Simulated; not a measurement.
# Simulated STM of Au(110)-(3x1)-Cu surface alloy, part 2 of 2

What would an STM show on Au(110)-(3x1)-Cu surface alloy at several biases?

Plane-wave DFT, PBE-D3(BJ), built-in PAW (the session's first sound run).

So far, work function, upper face (eV): step 2 (relaxing the slab) 4.79.

### 3. Band densities for the images (continued)

Band density in the cb plane at fractional x = 0.000, with atoms of Au and Cu within 0.2 Å of it.

Values in Å⁻³, 12 rows by 16 columns, each cell a mean:
```
0.00 0.01 0.03 0.05 0.01 0.03 0.05 0.01 0.04 0.03 0.01 0.00 0.00 0.00 0.00 0.00
0.00 0.00 0.01 0.01 0.00 0.01 0.01 0.00 0.01 0.01 0.00 0.00 0.00 0.00 0.00 0.00
0.00 0.00 0.01 0.02 0.00 0.01 0.01 0.01 0.01 0.01 0.00 0.00 0.00 0.00 0.00 0.00
0.00 0.01 0.03 0.06 0.01 0.05 0.07 0.01 0.29 0.06 0.00 0.00 0.00 0.00 0.00 0.00
0.00 0.01 0.03 0.05 0.01 0.04 0.05 0.01 0.16 0.04 0.00 0.00 0.00 0.00 0.00 0.00
0.00 0.00 0.01 0.01 0.00 0.01 0.01 0.01 0.01 0.01 0.00 0.00 0.00 0.00 0.00 0.00
0.00 0.00 0.01 0.02 0.00 0.01 0.01 0.00 0.01 0.02 0.01 0.00 0.00 0.00 0.00 0.00
0.00 0.01 0.03 0.06 0.01 0.04 0.06 0.01 0.05 0.04 0.01 0.00 0.00 0.00 0.00 0.00
0.00 0.01 0.03 0.05 0.01 0.04 0.04 0.01 0.03 0.03 0.01 0.00 0.00 0.00 0.00 0.00
0.00 0.00 0.01 0.01 0.00 0.01 0.01 0.00 0.01 0.01 0.00 0.00 0.00 0.00 0.00 0.00
0.00 0.00 0.02 0.02 0.00 0.01 0.01 0.00 0.01 0.02 0.01 0.00 0.00 0.00 0.00 0.00
0.00 0.01 0.03 0.06 0.01 0.05 0.06 0.01 0.05 0.04 0.01 0.00 0.00 0.00 0.00 0.00
```
Columns run along c (16.0 Å, from fractional 0.24 to 0.93 of the cell), rows up along b (8.7 Å). Atoms in or near the plane, at fractional coordinates: Au at (0.37, 0.00), Au at (0.37, 0.33), Au at (0.37, 0.67), Au at (0.50, 0.00), Au at (0.50, 0.33), Au at (0.50, 0.67), Au at (0.62, 0.00), Au at (0.62, 0.34), Cu at (0.61, 0.67).

By hand: a state at energy E under a flat barrier decays with κ = 0.512 √(barrier in eV) Å⁻¹. For the window at +0.1 V the mean barrier is 4.80 − (+0.05) = 4.75 eV, so κ = 1.12 Å⁻¹ for states at the zone centre; the fit gives 1.27 Å⁻¹. It is larger, as for states with momentum along the surface, which decay faster.

Over the biases and setpoints the corrugation runs from 0.44 to 0.70 Å.

### 4. The same run with other settings

A run with a changed input: it repeats the earlier run that gave the images with kpoints.mp_grid.grid from [14, 8, 1] to [4, 2, 1]; its output block differs too.

Input file input.yaml:

```yaml
crystal:
  lattice:
    - [4.08, 0.0, 0.0]
    - [0.0, 8.6549870017, 0.0]
    - [0.0, 0.0, 23.0699913345]
  atoms:
    - { symbol: Au, position: [0.0, 1.7e-09, 0.3684440049] }
    - { symbol: Au, position: [0.0, 0.3333333317, 0.3684440049] }
    - { symbol: Au, position: [0.0, 0.6666666667, 0.3684440049] }
    - { symbol: Au, position: [0.5, 0.1666666667, 0.4309710259] }
    - { symbol: Au, position: [0.5, 0.5000000017, 0.4309710259] }
    - { symbol: Au, position: [0.5, 0.8333333317, 0.4309710259] }
    - { symbol: Au, position: [0.0, -0.0002366218, 0.4951927017] }
    - { symbol: Au, position: [0.0, 0.3335699552, 0.4951927017] }
    - { symbol: Au, position: [0.0, 0.6666666667, 0.4950549349] }
    - { symbol: Au, position: [0.5, 0.1666666667, 0.5627429923] }
    - { symbol: Au, position: [0.5, 0.5043538882, 0.5650390067] }
    - { symbol: Au, position: [0.5, 0.8289794451, 0.5650390067] }
    - { symbol: Au, position: [0.0, -0.0043820952, 0.6192067327] }
    - { symbol: Au, position: [0.0, 0.3377154286, 0.6192067327] }
    - { symbol: Cu, position: [0.0, 0.6666666667, 0.6083900274] }
kpoints:
  mp_grid: { grid: [4, 2, 1] }
hamiltonian:
  xc: pbe
  dispersion: d3bj
scf:
  occupations: { method: fermi_dirac, width: 0.05 }
  convergence: { dr2_threshold: 1.0e-09 }
  n_extra_bands: 30
efield:
  axis: 3
  dipole_correction: true
  ramp_position: 0.97
  ramp_width: 0.06
output:
  band_densities: [{ e_range: [-0.5, 0] }, { e_range: [0, 0.5] }]
  write_potential: true
  write_density: true
  volumetric_format: npy
```

Command:

```console
$ dft run input.yaml --threads 4 --pin off --max-ram 12288MiB --backend cpu --events-out ev --progress --plain --runs-dir out
```

Run time: 19 s. Hardware: 4 threads of Intel Xeon Platinum 8375C at 2.90GHz (Ice Lake), shared host; peak memory 2.6 GiB; 70 s of CPU time.

```tsv
quantity	this run	earlier run	difference
work function, upper face (eV)	4.799	4.797	0.0018
work function, lower face (eV)	4.953	4.956	-0.0032
dipole along the normal (e·Å)	0.03014	0.03112	-9.8e-4
decay constant at -0.5 V (Å⁻¹)	1.262	1.267	-0.0055
corrugation at -0.5 V, setpoint from 3.5 Å (Å)	0.2958	0.5244	-0.23
decay constant at +0.5 V (Å⁻¹)	1.355	1.235	0.12
corrugation at +0.5 V, setpoint from 3.5 Å (Å)	1.243	0.6983	0.54
```

What moves beyond 0.01 in its unit (for the dipole 0.5 % and 5e-5 e·Å, for corrugations under 0.1 Å a tenth of their size): corrugation at +0.5 V, setpoint from 3.5 Å (+0.545 Å), corrugation at -0.5 V, setpoint from 3.5 Å (-0.229 Å), decay constant at +0.5 V (+0.12 Å⁻¹) and dipole along the normal (-0.000981 e·Å).

The change shows in the results, which are not taken further.

### 5. The same run with other settings: accuracy = "high"

Another changed input: it repeats the earlier run that gave the images with accuracy to high; its output block differs too.

input.yaml, as its differences from that of step 4:

```diff
@@ -22,3 +22,3 @@
 kpoints:
-  mp_grid: { grid: [4, 2, 1] }
+  mp_grid: { grid: [14, 8, 1] }
 hamiltonian:
@@ -40 +40,2 @@
   volumetric_format: npy
+accuracy: high
```

Elapsed: 2.8 min, on 4 threads; peak memory 6.8 GiB.

Numbers from this step:

| Property | Result |
| --- | --- |
| energy at zero smearing | -190718.1494 eV |
| work function, lower face | 4.957 eV |
| dipole along the normal | 0.03113 e·Å |

Tip height over the top atom over a1 and a2. Constant current at the density 1.355e-05 e/Å^3, sample bias -0.5 V.

Ten even steps from '0' (3.17 Å) to '9' (3.70 Å):
```
9998776555677899
8887765444567788
7776654333456677
6665433222334566
5544322111223445
4433211000112334
3332210000012233
3332210000012233
3332210000012233
4433211000112334
5544322111223445
6665433222334566
7776654333456677
8887765444567788
9998776555677899
9998876555678899
9998876555678899
9998765555567899
9988765444567889
9887765444567788
9988765444567889
9998765555567899
9998876555678899
9998876555678899
```
Columns: a1 from 0 to 0.938; rows upwards: a2 from 0 to 0.958.

Tip height over the top atom over a1 and a2. Constant current at the density 1.742e-05 e/Å^3, sample bias +0.5 V.

Ten even steps from '_' (3.04 Å) to '@' (3.74 Å):
```
@@@@@@%%####**++++++**####%%@@@@
%%%%%%####**++++==++++**####%%%%
######****++==------==++****####
****++++====--::::::--====++++**
++++====--::::......::::--====++
==------::....______....::------
------::::..__________..::::----
----::::....__________....::::--
------::::..__________..::::----
==------::....______....::------
++++====--::::......::::--====++
****++++====--::::::--====++++**
######****++==------==++****####
%%%%%%####**++++==++++**####%%%%
@@@@@@%%####**++++++**####%%@@@@
@@@@@@%%%%##****++****##%%%%@@@@
@@@@@@@@%%##**********##%%@@@@@@
@@@@@@%%%%##****++****##%%%%@@@@
@@@@@@%%%%##**++++++**##%%%%@@@@
@@@@@@%%%%##**++++++**##%%%%@@@@
@@@@@@%%%%##**++++++**##%%%%@@@@
@@@@@@%%%%##****++****##%%%%@@@@
@@@@@@@@%%##**********##%%@@@@@@
@@@@@@%%%%##****++****##%%%%@@@@
```
Columns: a1 from 0 to 0.938; rows upwards: a2 from 0 to 0.958.

```tsv
quantity	this run	earlier run	difference
work function, upper face (eV)	4.797	4.797	-3.4e-5
work function, lower face (eV)	4.957	4.956	5.1e-5
dipole along the normal (e·Å)	0.03113	0.03112	1.6e-5
decay constant at -0.5 V (Å⁻¹)	1.267	1.267	3.1e-4
corrugation at -0.5 V, setpoint from 3.5 Å (Å)	0.5245	0.5244	1.1e-4
decay constant at +0.5 V (Å⁻¹)	1.235	1.235	3.4e-4
corrugation at +0.5 V, setpoint from 3.5 Å (Å)	0.6986	0.6983	2.5e-4
```

Nothing in the table moves by 0.01 in its unit (for the dipole 0.5 % and 5e-5 e·Å).

### 6. What came out

| Item | Value |
| --- | --- |
| work function | 4.80 eV |
| filled states, sample bias -0.1 V, setpoint the mean density at 3.5 Å | corrugation 0.60 Å, highest over Au |
| filled states, sample bias -0.5 V, setpoint the mean density at 3.5 Å | corrugation 0.52 Å, highest over Au |
| filled states, sample bias -1 V, setpoint the mean density at 3.5 Å | corrugation 0.44 Å, highest over Au |
| empty states, sample bias +0.1 V, setpoint the mean density at 3.5 Å | corrugation 0.53 Å, highest over Au |
| empty states, sample bias +0.5 V, setpoint the mean density at 3.5 Å | corrugation 0.70 Å, highest over Au |
| empty states, sample bias +1 V, setpoint the mean density at 3.5 Å | corrugation 0.54 Å, highest over Au |

In words: The bright spots lie over Au in the filled states and over Au in the empty states, with corrugations from 0.44 to 0.70 Å. Between 3 and 5 Å the density falls as exp(−2κz) with κ from 1.06 to 1.27 Å⁻¹, so the current drops by a factor of 8.3 to 13 per ångström. Windows of 0.1 eV or less hold few states of the mesh, so their images are sensitive to sampling. The Tersoff-Hamann model takes an s-wave tip and leaves out forces between tip and sample. The in-plane cell was held at the value typed in, not relaxed. Spin-orbit coupling is left out, which matters for the bands of elements this heavy.

[Logs are printed without paths, hosts, clocks, repeated set-up lines and the standing remarks that a program may print on its own settings, such as how far it seeks lower states.]

[Hosts, paths, dates, database ids (printed as entryN), source tags and the programs' standing remarks are cut or masked in the printed files.]
